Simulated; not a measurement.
# 1T-CaCl2 bilayer (AA) in a perpendicular field, part 2 of 3

Wanted: the out-of-plane response of the 1T-CaCl2 bilayer (AA). A positive field points along +c.

Plane-wave DFT, LDA, built-in PAW (the session's first sound run).

So far. Step 2 (Relaxation): The lattice constant a goes from 3.762 to 3.982 Å.

### Step 3. Atoms held, field 0

A sawtooth potential applies the field, turning back in the middle of the vacuum. With the dipole correction the typed value is the field outside the slab. The induced dipole is small, so the SCF threshold is tight.

The cell differs from the one that the last finished run ended in (c 50.195 → 26.357 Å).

input.yaml

```yaml
crystal:
  lattice:
    - [3.9824003476, 0.0, 0.0]
    - [-1.9912001738, 3.4488598691, 0.0]
    - [0.0, 0.0, 26.3565863001]
  atoms:
    - { symbol: Cl, position: [0.6666666667, 0.3333333333, 0.3414706251] }
    - { symbol: Ca, position: [0.0, 0.0, 0.3940509104] }
    - { symbol: Cl, position: [0.3333333333, 0.6666666667, 0.4467011001] }
    - { symbol: Cl, position: [0.6666666667, 0.3333333333, 0.5532988999] }
    - { symbol: Ca, position: [0.0, 0.0, 0.6059490896] }
    - { symbol: Cl, position: [0.3333333333, 0.6666666667, 0.6585293749] }
kpoints:
  mp_grid: { grid: [12, 12, 1] }
  band_path:
    path: [[0, 0, 0], [0.5, 0, 0], [0.33333333, 0.33333333, 0], [0, 0, 0]]
    npoints: 16
hamiltonian:
  xc: lda
scf:
  occupations: { method: fermi_dirac, width: 0.02585 }
  convergence: { dr2_threshold: 1.0e-10 }
efield:
  axis: 3
  dipole_correction: true
  ramp_position: 0.97
  ramp_width: 0.06
  amplitude: 0
output:
  dos: { projected: true, e_range: [-6, 5] }
  bader: true
  write_potential: true
  write_density: true
  volumetric_format: npy
  elf: true
```

The run is started by

```bash
$ dft run input.yaml --threads 2 --pin off --max-ram 3072MiB --backend cpu --events-out ev --progress --plain --runs-dir out
```

Numbers of over 12 decimals in the logs are rounded to 6 here.

Output:

```text
[...]
Crystal: 6 atoms, lattice volume = 362.001 Å³
Basis set: ecut = 420 eV, 7157 PW (Γ)
Bands: 30, of which v1, the nominal top of the filled ones, is band 24 counted from 1 (23 counted from 0)
Symmetry: 6 space group operations
k-points: 19 of 144 (time reversal used)
[...]
SCF iter   1: F=—  HF=-7735.880350 eV  |F-HF|=—  |Δ(HF+E_count)|=         —  Δρ=4.03e-3  dr2=5.84e-2  ethr=1.77e-3  p=-0.000 e·Å  D=-1.37e-14 V/Å  ΔV_dip=0.00 eV  dr2_dipole=2.58e-10  V_vac-E_F(+/−)=5.44/5.44 eV  ⟨swp⟩=16.6  Hψ=4764  notcnv=0
efield: sawtooth ramp at fractional position 0.9700 (set: `efield.ramp_position`, or a place that a band, a saddle search or an elastic batch's reference lends), width 0.0600; the density the first Hamiltonian is built on has a dipole p = -0.000 e·Å; the dipole correction subtracts the counter field D = -1.37e-14 V/Å, which shifts the + side's vacuum level by +0.00 eV against the − side's; the planar-averaged density in the ramp window peaks in size at 9.7e-7 e/Å³
[...]
SCF iter   2: F=—  HF=-7735.864406 eV  |F-HF|=—  |Δ(HF+E_count)|=   1.59e-2  Δρ=1.97e-3  dr2=9.51e-3  ethr=1.22e-4  p=-0.000 e·Å  D=-4.61e-6 V/Å  ΔV_dip=0.00 eV  dr2_dipole=9.01e-10  V_vac-E_F(+/−)=5.48/5.48 eV  ⟨swp⟩=2.5  Hψ=1039  notcnv=0  defer=36
[...]
SCF iter   9: F=-7735.862032 eV  HF=-7735.862032 eV  |F-HF|=1.46e-11  |Δ(HF+E_count)|=  1.09e-11  Δρ=1.22e-7  dr2=7.39e-11  ethr=1.00e-12  p=0.000 e·Å  D=1.25e-7 V/Å  ΔV_dip=-0.00 eV  dr2_dipole=3.00e-13  V_vac-E_F(+/−)=5.51/5.51 eV  ⟨swp⟩=12.3  Hψ=1945  notcnv=0
SCF 1 converged in 9 iterations: F = -7735.862032 eV  dr2 = 7.39e-11
[...]
NSCF: frozen V_eff on 49 k-points
efield: sawtooth ramp at fractional position 0.9700 (kept from the solve that this one continues, or follows in the run), width 0.0600; the density the first Hamiltonian is built on has a dipole p = 0.000 e·Å; the dipole correction subtracts the counter field D = 1.25e-7 V/Å, which shifts the + side's vacuum level by -0.00 eV against the − side's; the planar-averaged density in the ramp window peaks in size at 4.1e-7 e/Å³
[...]
SCF converged after 9 iterations
Free energy (F): -7735.862032 eV
[...]
Internal energy: -7735.862032 eV  (E = F + TS)
E sigma→0 (E₀):  -7735.862032 eV
Fermi energy:    -1.133584 eV
Dipole field:    D = -0.000000 V/Å  (p = -0.000001 e·Å, saw-weighted, corrected)
Work function:   Φ+ = 5.5094 eV   Φ− = 5.5094 eV
Levels:          The Fermi level and band energies are counted from a zero that moves with the ramp; work functions are not
[...]
--- Band table (eV; the first three rows and the last of 19) ---
  k-point 0: bands = [... 20 lower, -4.1090, -4.0234, -4.0234, -3.7965, 1.9957, 2.3778, 2.3778, 2.3827, ... 2 higher]
  k-point 1: bands = [... 20 lower, -4.1516, -4.1326, -4.0562, -3.7679, 2.1557, 2.3012, 2.3666, 2.4668, ... 2 higher]
  k-point 2: bands = [... 20 lower, -4.2617, -4.1463, -4.0927, -3.7802, 2.0345, 2.1657, 2.7098, 2.7310, ... 2 higher]
  k-point 18: bands = [... 20 lower, -4.6302, -4.5528, -4.3513, -4.3513, 2.4876, 2.8169, 2.8994, 2.8994, ... 2 higher]
--- Bader charges: 6 sites ---
  site symbol  charge [e]  shift [e]
     0     Cl     -0.7491     0.0000
     1     Ca      1.4977     0.0000
     2     Cl     -0.7486     0.0000
     3     Cl     -0.7486     0.0000
     4     Ca      1.4977     0.0000
     5     Cl     -0.7491     0.0000
  estimated error of the sums over rays = 3.6e-4 e
```

The job ended after 60 s (2 threads of Arm Neoverse N1, shared host; peak memory 0.66 GiB).

This step gave:

| Property | Result |
| --- | --- |
| dipole along the normal | -8.45e-7 e·Å |
| gap along the path | 5.227 eV |
| smallest direct gap along the path | 5.611 eV |
| ionisation energy, upper face | 8.138 eV |
| electron affinity, upper face | 2.912 eV |
| gap, the smaller of path and mesh | 5.227 eV |

Running mean over a fixed 2.8 Å (it still follows the layers) of the planar mean; the ramp of the sawtooth is left out. The electron's electrostatic potential energy less the Fermi level by z:

z (Å), electron's electrostatic potential energy less the Fermi level (eV) and a bar from the least value:
```
      3.5       5.51 ##############################
      4.0       5.51 ##############################
      4.5       5.51 ##############################
      5.0       5.51 ##############################
      5.5       5.51 ##############################
      6.0       5.49 ##############################
      6.5       5.42 ##############################
      7.0       5.01 #############################
      7.5       3.65 #########################
      8.0       1.78 ####################
      8.5       0.04 ###############
      9.0      -2.13 #########
      9.5      -4.16 ###
     10.0      -5.11 
     10.5      -5.28 
     11.0      -4.80 #
     11.5      -3.33 #####
     12.0      -1.11 ############
     12.5       0.49 ################
     13.0       1.10 ##################
     13.5       1.00 #################
     14.0       0.15 ###############
     14.5      -1.75 ##########
     15.0      -3.87 ####
     15.5      -5.02 #
     16.0      -5.29 
     16.5      -4.94 #
     17.0      -3.67 ####
     17.5      -1.46 ###########
     18.0       0.55 ################
     18.5       2.31 #####################
     19.0       4.13 ##########################
     19.5       5.21 #############################
     20.0       5.45 ##############################
     20.5       5.50 ##############################
     21.0       5.51 ##############################
     21.5       5.51 ##############################
     22.0       5.51 ##############################
     22.5       5.51 ##############################
     23.0       5.51 ##############################
```

The density of states has structure finer than the step of the table below, so its rows give means over 0.2 eV, whole bins alone (the curve runs from -6 to 3.26 eV). Peaks (eV: height): -4.51: 38.8, -3.85: 29.3, -3.79: 24.8, -3.68: 24.7, -3.46: 34.8, -3.35: 30.4, -3.22: 21.9.

The density of states by energy, zero at the Fermi level of the run, which the smearing sets inside the gap; means over each step:

| energy (eV) | density of states (states/eV a cell) |
| --- | --- |
| -5.2 | 0 |
| -5.0 | 2.15 |
| -4.8 | 8.55 |
| -4.6 | 12.0 |
| -4.4 | 5.86 |
| -4.2 | 8.80 |
| -4.0 | 6.39 |
| -3.8 | 18.3 |
| -3.6 | 13.0 |
| -3.4 | 19.7 |
| -3.2 | 11.8 |
| -3.0 | 10.9 |
| -2.8 | 3.23 |
| -2.6 | 2.09 |
| -2.4 | 0 |
| -2.2 | 0 |
| -2.0 | 0 |
| -1.8 | 0 |
| -1.6 | 0 |
| -1.4 | 0 |
| -1.2 | 0 |
| -1.0 | 0 |
| -0.8 | 0 |
| -0.6 | 0 |
| -0.4 | 0 |
| -0.2 | 0 |
| 0.0 | 0 |
| 0.2 | 0 |
| 0.4 | 0 |
| 0.6 | 0 |
| 0.8 | 0 |
| 1.0 | 0 |
| 1.2 | 0 |
| 1.4 | 0 |
| 1.6 | 0 |
| 1.8 | 0 |
| 2.0 | 0 |
| 2.2 | 0 |
| 2.4 | 0 |
| 2.6 | 0.668 |
| 2.8 | 2.50 |
| 3.0 | 4.42 |

Projected DOS per atom over height of the atomic layer and energy from the Fermi level. Layers: Cl Ca Cl Cl Ca Cl from below.

Ten even steps from '_' (0.00 states/eV) to '@' (4.05 states/eV), each cell a mean:
```
____________
____________
____________
____________
____________
____________
____________
____________
____________
____________
____________
____________
____________
____________
--__====__--
##__%%%%__##
@@__****__@@
**__====__**
==__****__==
..__::::__..
____________
____________
```
Columns: height of the atomic layer (Å) from 9 to 17.4 (not evenly spaced); rows upwards: energy from the Fermi level (eV) from -5.96 to 3.22.

The electronic bands at the labelled points (eV, zero at the Fermi level of the run, which the smearing sets inside the gap):

| point | band 21 | band 22 | band 23 | band 24 | band 25 | band 26 | band 27 | band 28 |
| --- | --- | --- | --- | --- | --- | --- | --- | --- |
| Γ | -2.98 | -2.89 | -2.89 | -2.66 | 3.13 | 3.51 | 3.51 | 3.52 |
| halfway | -3.27 | -3.14 | -2.92 | -2.74 | 2.95 | 3.13 | 4.17 | 4.18 |
| M | -3.48 | -3.40 | -3.27 | -3.05 | 2.60 | 2.82 | 4.47 | 4.58 |
| halfway | -3.45 | -3.38 | -3.22 | -3.13 | 3.02 | 3.22 | 4.23 | 4.39 |
| K | -3.50 | -3.42 | -3.22 | -3.22 | 3.62 | 3.95 | 4.03 | 4.03 |
| halfway | -3.38 | -3.27 | -2.89 | -2.82 | 3.33 | 3.35 | 3.59 | 3.74 |
| Γ | -2.98 | -2.89 | -2.89 | -2.66 | 3.13 | 3.51 | 3.51 | 3.52 |

Valence density in the ca plane at fractional y = 0.000, with atoms of Ca within 0.2 Å of it. It is the smooth field of the valence electrons, not physical close to the nuclei.

Ten steps, logarithmic in the rise over the least value, from '0' (0.0 e/Å³) to '9' (6.5 e/Å³), each cell a mean:
```
00000000000000000000126898621000000025899741
00000000000000000000124676421000000113576521
00000000000000000011222332222110001222233222
00000000000000000012332111233211012232211223
00000000000000000123332212233321112333211233
00000000000000000112332212233211112333211233
00000000000000000012222222222210011222222222
00000000000000000001123454321100001112455321
00000000000000000000125887521000000014788631
00000000000000000000137999731000000025899841
```
Columns run along c (16.0 Å, from fractional 0.06 to 0.67 of the cell), rows up along a (4.0 Å). Atoms in or near the plane, at fractional coordinates: Ca at (0.39, 0.00), Ca at (0.61, 0.00).

ELF in the ca plane at fractional y = 0.000, with atoms of Ca within 0.2 Å of it. It is the smooth field of the valence electrons, not physical close to the nuclei.

Ten even steps from '0' (0.00) to '9' (0.85), each cell a mean:
```
00000000000000000000028999820000000016999940
00000000000000000001004898400100001102799510
00000000000000000235521121125420014531121124
00000000000000001467874101478740026885200368
00000000000000012578886202688851037887411588
00000000000000002478886202688740037887301478
00000000000000001356752000257630025763100146
00000000000000000122211464112210002211365202
00000000000000000000017999610000000004999830
00000000000000000000039999930000000017999950
```
Columns run along c (16.0 Å, from fractional 0.06 to 0.67 of the cell), rows up along a (4.0 Å). Atoms in or near the plane, at fractional coordinates: Ca at (0.39, 0.00), Ca at (0.61, 0.00).

Electrostatic potential energy in the ca plane at fractional y = 0.000, with atoms of Ca within 0.2 Å of it. With pseudopotentials it is smooth inside the atoms' cores, unlike the true potential.

Ten even steps from '0' (-46 eV) to '9' (4 eV), each cell a mean:
```
99999999999999999999873000478999999985100268
99999999999999999999986424689999999987523588
99999999999999999999998777899999999998877889
99999999999999999999999999999999999999999999
99999999999999999999999999999999999999999999
99999999999999999999999999999999999999999999
99999999999999999999998888899999999999888899
99999999999999999999987656789999999998756789
99999999999999999999985101589999999986200378
99999999999999999999872000378999999985000168
```
Columns run along c (16.0 Å, from fractional 0.06 to 0.67 of the cell; values clipped at the 3rd and 97th percentile), rows up along a (4.0 Å). Atoms in or near the plane, at fractional coordinates: Ca at (0.39, 0.00), Ca at (0.61, 0.00).

The gap is 5.23 eV, with the valence edge 8.14 eV and the conduction edge 2.91 eV under the upper vacuum level.

### Step 4. Atoms held, field 0.1 V/Å

Changes to input.yaml since step 3:

```diff
@@ -27,6 +27,4 @@
   ramp_width: 0.06
-  amplitude: 0
+  amplitude: 0.1
 output:
-  dos: { projected: true, e_range: [-6, 5] }
-  bader: true
   write_potential: true
@@ -34,2 +32 @@
   volumetric_format: npy
-  elf: true
```

Output:

```text
[...]
Crystal: 6 atoms, lattice volume = 362.001 Å³
Basis set: ecut = 420 eV, 7157 PW (Γ)
Bands: 30, of which v1, the nominal top of the filled ones, is band 24 counted from 1 (23 counted from 0)
Symmetry: 6 space group operations
k-points: 19 of 144 (time reversal used)
[...]
k-point 0: bands = [... 20 lower, -4.1738, -3.9563, -3.9563, -3.7826, 1.9631, 2.3049, 2.3049, 2.4054, ... 2 higher]
  k-point 1: bands = [... 20 lower, -4.2132, -4.0793, -3.9921, -3.7521, 2.1126, 2.2544, 2.3931, 2.4120, ... 2 higher]
  k-point 2: bands = [... 20 lower, -4.3167, -4.1030, -4.0878, -3.7574, 1.9805, 2.2178, 2.6337, 2.6761, ... 2 higher]
  k-point 18: bands = [... 20 lower, -4.5990, -4.5203, -4.3353, -4.3114, 2.4596, 2.8229, 2.8428, 2.8436, ... 2 higher]
[key lines of the parts left out:]
SCF converged after 11 iterations
Free energy (F): -7735.864781 eV
Fermi energy:    -1.142759 eV
Dipole field:    D = 0.027486 V/Å  (p = 0.054987 e·Å, saw-weighted, corrected)
```

Wall time 41 s (2 threads); peak memory 0.57 GiB.

The dipole is 0.0550 e·Å, and the gap 5.170 eV.

### Step 5. Atoms held, field -0.1 V/Å

Changes to input.yaml since step 4:

```diff
@@ -27,3 +27,3 @@
   ramp_width: 0.06
-  amplitude: 0.1
+  amplitude: -0.1
 output:
```

Output:

```text
[...]
Crystal: 6 atoms, lattice volume = 362.001 Å³
Basis set: ecut = 420 eV, 7157 PW (Γ)
Bands: 30, of which v1, the nominal top of the filled ones, is band 24 counted from 1 (23 counted from 0)
Symmetry: 6 space group operations
k-points: 19 of 144 (time reversal used)
[...]
k-point 0: bands = [... 20 lower, -4.1738, -3.9563, -3.9563, -3.7826, 1.9631, 2.3049, 2.3049, 2.4054, ... 2 higher]
  k-point 1: bands = [... 20 lower, -4.2132, -4.0793, -3.9921, -3.7521, 2.1126, 2.2544, 2.3931, 2.4120, ... 2 higher]
  k-point 2: bands = [... 20 lower, -4.3167, -4.1030, -4.0878, -3.7574, 1.9805, 2.2178, 2.6337, 2.6761, ... 2 higher]
  k-point 18: bands = [... 20 lower, -4.5990, -4.5203, -4.3353, -4.3114, 2.4596, 2.8229, 2.8428, 2.8436, ... 2 higher]
[key lines of the parts left out:]
SCF converged after 11 iterations
Free energy (F): -7735.864781 eV
Fermi energy:    -1.142759 eV
Dipole field:    D = -0.027486 V/Å  (p = -0.054987 e·Å, saw-weighted, corrected)
```

Run time: 42 s. Hardware: 2 threads; peak memory 0.58 GiB.

The dipole is -0.0550 e·Å, and the gap 5.170 eV.

### Step 6. Single point, field 0.5 V/Å

Changes to input.yaml since step 5:

```diff
@@ -27,3 +27,3 @@
   ramp_width: 0.06
-  amplitude: -0.1
+  amplitude: 0.5
 output:
```

Output:

```text
[...]
Crystal: 6 atoms, lattice volume = 362.001 Å³
Basis set: ecut = 420 eV, 7157 PW (Γ)
Bands: 30, of which v1, the nominal top of the filled ones, is band 24 counted from 1 (23 counted from 0)
Symmetry: 6 space group operations
k-points: 19 of 144 (time reversal used)
[...]
k-point 0: bands = [... 20 lower, -4.4868, -3.5398, -3.5398, -3.5314, 1.4326, 1.9027, 1.9027, 1.9451, ... 2 higher]
  k-point 1: bands = [... 20 lower, -4.4449, -3.6790, -3.5757, -3.4810, 1.5650, 1.8214, 1.9907, 2.0596, ... 2 higher]
  k-point 2: bands = [... 20 lower, -4.4129, -3.9433, -3.6704, -3.4424, 1.5762, 1.9572, 2.2307, 2.3588, ... 2 higher]
  k-point 18: bands = [... 20 lower, -4.6879, -4.1487, -4.0989, -3.8640, 2.1157, 2.4146, 2.4515, 3.1557, ... 2 higher]
[key lines of the parts left out:]
SCF converged after 11 iterations
Free energy (F): -7735.930793 eV
Fermi energy:    -1.171072 eV
Dipole field:    D = 0.137540 V/Å  (p = 0.275155 e·Å, saw-weighted, corrected)
```

It took 45 s on 2 threads; peak memory 0.58 GiB; 89 s of CPU time.

The dipole is 0.275 e·Å, and the gap 4.495 eV.

### Step 7. Atoms held, field -0.3 V/Å

Changes to input.yaml since step 6:

```diff
@@ -27,4 +27,6 @@
   ramp_width: 0.06
-  amplitude: 0.5
+  amplitude: -0.3
 output:
+  dos: { projected: true, e_range: [-6, 5] }
+  bader: true
   write_potential: true
@@ -32 +34,2 @@
   volumetric_format: npy
+  elf: true
```

Output:

```text
[...]
Crystal: 6 atoms, lattice volume = 362.001 Å³
Basis set: ecut = 420 eV, 7157 PW (Γ)
Bands: 30, of which v1, the nominal top of the filled ones, is band 24 counted from 1 (23 counted from 0)
Symmetry: 6 space group operations
k-points: 19 of 144 (time reversal used)
[...]
k-point 18: bands = [... 20 lower, -4.6397, -4.3540, -4.2332, -4.1088, 2.3073, 2.6218, 2.6506, 2.9854, ... 2 higher]
--- Bader charges: 6 sites ---
  site symbol  charge [e]  shift [e]
     0     Cl     -0.7406     0.0000
     1     Ca      1.4976     0.0000
     2     Cl     -0.7536     0.0000
     3     Cl     -0.7435     0.0000
     4     Ca      1.4976     0.0000
     5     Cl     -0.7575     0.0000
  estimated error of the sums over rays = 3.7e-4 e
[key lines of the parts left out:]
SCF converged after 11 iterations
Free energy (F): -7735.886779 eV
Fermi energy:    -1.163520 eV
Dipole field:    D = -0.082481 V/Å  (p = -0.165008 e·Å, saw-weighted, corrected)
```

Run time: 65 s. Hardware: 2 threads; peak memory 0.64 GiB.

The dipole is -0.165 e·Å, and the gap 4.874 eV.

### Step 8. Response, atoms held

This step: plane-wave DFT, LDA, built-in PAW; response to a field along the normal, atoms held.

The dipoles give the slope, and the difference of two potentials shows where the field is screened.

This step gave:

```yaml
equivalent_conductor_thickness_p_eps_0ae: 7.244 Å
distance_between_the_outer_atoms: 8.357 Å
```

Dipole of the cell against applied field:

| applied field (V/Å) | dipole of the cell (e·Å) |
| --- | --- |
| -0.300 | -0.165 |
| -0.100 | -0.0550 |
| 0.000 | -8.4e-7 |
| 0.100 | 0.0550 |
| 0.500 | 0.275 |

Local field over the applied field, running mean. From the potentials at -0.1 and 0.1 V/Å; running mean over 2.5 Å. The local field over applied field by z:

| z (Å) | local field over applied field |
| --- | --- |
| 4.5 | 1.000 |
| 5.0 | 0.999 |
| 5.5 | 0.996 |
| 6.0 | 0.986 |
| 6.5 | 0.955 |
| 7.0 | 0.880 |
| 7.5 | 0.753 |
| 8.0 | 0.601 |
| 8.5 | 0.457 |
| 9.0 | 0.349 |
| 9.5 | 0.288 |
| 10.0 | 0.271 |
| 10.5 | 0.270 |
| 11.0 | 0.279 |
| 11.5 | 0.311 |
| 12.0 | 0.373 |
| 12.5 | 0.439 |
| 13.0 | 0.473 |
| 13.5 | 0.468 |
| 14.0 | 0.422 |
| 14.5 | 0.353 |
| 15.0 | 0.298 |
| 15.5 | 0.275 |
| 16.0 | 0.270 |
| 16.5 | 0.273 |
| 17.0 | 0.300 |
| 17.5 | 0.375 |
| 18.0 | 0.496 |
| 18.5 | 0.645 |
| 19.0 | 0.793 |
| 19.5 | 0.907 |
| 20.0 | 0.967 |
| 20.5 | 0.990 |
| 21.0 | 0.997 |
| 21.5 | 0.999 |
| 22.0 | 1.000 |

The induced electron density oscillates, so the rows of the table below give means over windows of 2.78 Å about each position, cut where the curve ends. Its maxima inside the range that stand out by 2 % of the span (Å: e/Å³ per V/Å): 8.2: 0.00335, 11.0: 9.4e-4, 13.9: 0.00270, 16.5: 9.9e-4. Its minima: 9.8: -9.9e-4, 12.4: -0.00270, 15.4: -9.4e-4, 18.2: -0.00335.

Electrons, planar mean, per unit field. Induced electron density against z; means over each step:

| z (Å) | induced electron density (e/Å³ per V/Å) |
| --- | --- |
| 5.49 | 7.1e-5 |
| 8.27 | 0.00143 |
| 11.05 | -3.6e-4 |
| 13.83 | 3.6e-4 |
| 16.61 | -3.4e-4 |
| 19.39 | -0.00115 |
| 22.17 | -4.3e-6 |

The smaller of the gaps on the path and on the k-mesh, counted as 0 under 0.03 eV; in a wide-gap layer a fall can come from a state in the tilted vacuum. Gap against applied field:

| applied field (V/Å) | gap (eV) |
| --- | --- |
| -0.300 | 4.87 |
| -0.100 | 5.17 |
| 0.000 | 5.23 |
| 0.100 | 5.17 |
| 0.500 | 4.49 |

By hand: between -0.1 and 0.1 V/Å the dipole changes by 0.1100 e·Å, a slope of 0.5499 e·Å²/V. A perfect conductor of thickness t has p = ε₀AEt, so t = 180.95 × 0.5499 / 13.735 = 7.24 Å (e/ε₀ = 180.95 V·Å, A in Å²).

The induced dipole is that of a conductor 7.24 Å thick.

[end of part 2 of 3]

[Logs are printed without paths, hosts, clocks, repeated set-up lines and the standing remarks that a program may print on its own settings, such as how far it seeks lower states.]

[Hosts, paths, dates, database ids (printed as entryN), source tags and the programs' standing remarks are cut or masked in the printed files.]

[Maps of the electrostatic potential energy from the program leave out the sawtooth potential of an applied field or a dipole correction, so their vacuum need not be flat; planar profiles and work functions include it.]
